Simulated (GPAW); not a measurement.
Computed results, one entry a study.

A Sc chain with a Zn atom bridging one bond: transmission at several levels. The cell holds 13 atoms: 12 Sc and 1 Zn. Its edges and angles: a = 9.000 Å, b = 9.000 Å, c = 33.800 Å, α = 90.0°, β = 90.0°, γ = 90.0°. Regions: left lead, 6 atoms (6 Sc); channel, 1 atom (1 Zn); right lead, 6 atoms (6 Sc). Vacuum lies along a and b. The structure is stacked along c, and the current runs across the ab planes. The calculation used GPAW LCAO, PAW setups; Landauer transmission from Green's functions with principal layers (ASE), zero bias (and 1 further level or step) in GPAW 26.7.0, with DZP basis, PBE, grid spacing 0.2 Å, smearing width 0.1 eV, energies (-2, 2, 0.05) eV, broadening 0.0001 eV, 1×1×3 SCF mesh, 10 k-points along the leads, period 11.2 Å, temperature 77 K, bias (0.1, 0.2, 0.5, 1, 1.5, 2) V in one of its runs. The conductance is 2.70 G₀. The transmission at the Fermi level, mean of the spins is 2.75. It took 6 runs, 11 min in all on 1 thread of Arm Neoverse V2, shared host (the runs of this entry). In the dzp basis the junction conducts 2.70 G₀ at 77 K, with T = 2.75 a spin at the Fermi level; the szp basis reaches that conductance within 10 %. At the Fermi level the three most open eigenchannels pass 0.98, 0.98 and 0.54. The geometry was built from estimated bond lengths and not relaxed, so the numbers describe this model structure. The run had no spin polarisation, so a magnetic state, which chains and small molecules with open shells often have, wasn't tested. The currents use the zero-bias T(E) throughout, which holds only while the bias is small against the distance to the nearest feature.

[Hosts, paths, dates, database ids (printed as entryN), source tags and the programs' standing remarks are cut or masked in the printed files.]
